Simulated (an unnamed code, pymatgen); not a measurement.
# YTi2Al2: diffraction from a script

Wanted: positions, intensities and indices of the lines of YTi2Al2. The structure is made up (other elements in a known structure type) and was relaxed with DFT (PBE) in that symmetry; it need not be stable.

Library: pymatgen 2026.9.24; kinematic powder neutron diffraction, constant wavelength, bound coherent scattering lengths of natural elements, Lorentz factor 1/(sin² θ cos θ), nuclear scattering alone.

## Run 1: neutrons of λ = 1.622 Å

sample.cif:

```cif
data_sample
_cell_length_a 4.72266
_cell_length_b 4.72266
_cell_length_c 5.48806
_cell_angle_alpha 90.0000
_cell_angle_beta 90.0000
_cell_angle_gamma 120.0000
_space_group_name_H-M_alt 'P-3m1'
_space_group_IT_number 164
loop_
_space_group_symop_operation_xyz
  'x,y,z'
  '-x,-y,-z'
  '-y,x-y,z'
  'y,-x+y,-z'
  '-x+y,-x,z'
  'x-y,x,-z'
  'y,x,-z'
  '-y,-x,z'
  'x-y,-y,-z'
  '-x+y,y,z'
  '-x,-x+y,-z'
  'x,x-y,z'
loop_
_atom_site_label
_atom_site_type_symbol
_atom_site_fract_x
_atom_site_fract_y
_atom_site_fract_z
_atom_site_occupancy
  Y1 Y 0.000000 0.000000 0.000000 1
  Ti1 Ti 0.666667 0.333333 0.64043 1
  Al1 Al 0.666667 0.333333 0.17153 1
```

run.py:

```python
from pymatgen.analysis.diffraction.neutron import NDCalculator
from pymatgen.core import Structure

s = Structure.from_file("sample.cif")
print(s.composition.formula, "|", len(s), "sites | density %.3f g/cm^3" % s.density)
calc = NDCalculator(wavelength=1.622)
pat = calc.get_pattern(s, two_theta_range=(0, 95))
rows = sorted(zip(pat.y, pat.x, pat.d_hkls, pat.hkls), key=lambda r: -r[0])[:25]
print("the strongest lines\n     I   2theta       d  hkl")
for i, tt, d, hkls in rows:
    print("%6.1f %8.3f %7.4f  " % (i, tt, d) + " ".join("(" + " ".join(map(str, h["hkl"])) + ")x%d" % h["multiplicity"] for h in hkls))
```

```console
$ python run.py
```

```text
Y1 Ti2 Al2 | 5 sites | density 3.738 g/cm^3
the strongest lines
     I   2theta       d  hkl
 100.0   28.636  3.2794  (1 0 -1 1)x12
  96.0   16.996  5.4881  (0 0 0 1)x2
  96.0   43.912  2.1691  (2 -1 -1 1)x12
  63.5   86.764  1.1807  (3 -1 -2 3)x24
  52.8   58.110  1.6699  (1 0 -1 3)x12
  47.6   66.055  1.4880  (3 -1 -2 1)x24
  41.9   75.607  1.3231  (3 0 -3 1)x12
  40.9   22.874  4.0899  (1 0 -1 0)x6
  38.3   73.000  1.3634  (2 0 -2 3)x12
  36.5   50.076  1.9163  (2 0 -2 1)x12
  36.2   41.698  2.2787  (1 0 -1 2)x12
  35.4   89.275  1.1543  (4 -2 -2 1)x12
  32.5   93.783  1.1109  (4 -1 -3 1)x24
  29.6   74.048  1.3468  (3 -1 -2 2)x24
  20.2   59.287  1.6397  (2 0 -2 2)x12
  20.1   86.257  1.1863  (2 -1 -1 4)x12
  14.3   40.174  2.3613  (2 -1 -1 0)x6
  13.4   63.287  1.5459  (3 -1 -2 0)x12
  10.9   46.729  2.0450  (2 0 -2 0)x6
   8.8   91.278  1.1343  (4 -1 -3 0)x12
   8.0   53.887  1.7899  (2 -1 -1 2)x12
   7.9   77.141  1.3008  (1 0 -1 4)x12
   6.7   90.765  1.1393  (2 0 -2 4)x12
   5.6   73.007  1.3633  (3 0 -3 0)x6
   5.4   68.222  1.4461  (2 -1 -1 3)x12
```

Time and hardware: 1.3 s on 4 threads of Arm Neoverse V2, with other jobs on the host, peak memory 0.15 GiB.

25 lines are printed; the strongest is 101 at 28.64° (d = 3.279 Å).

**Reading.** The cell of run 1 is trigonal, P-3m1. In the true structure no condition holds for general hkl: the lattice is primitive. The space group sets no further condition on zones or rows. Absences alone leave P3, P-3, P312, P321, P3m1, P31m, P-31m, P-3m1, P6, P-6, P6/m, P622, P6mm, P-6m2, P-62m and P6/mmm; intensities must choose among them. pymatgen writes hexagonal indices with four numbers and prints one member of each family of equal d, which need not be the member that the centring allows; its multiplicities count absent members too.

[Logs are printed without paths, hosts, clocks, repeated set-up lines and the standing remarks that a program may print on its own settings, such as how far it seeks lower states.]

[A formula made up here can match a known compound.]
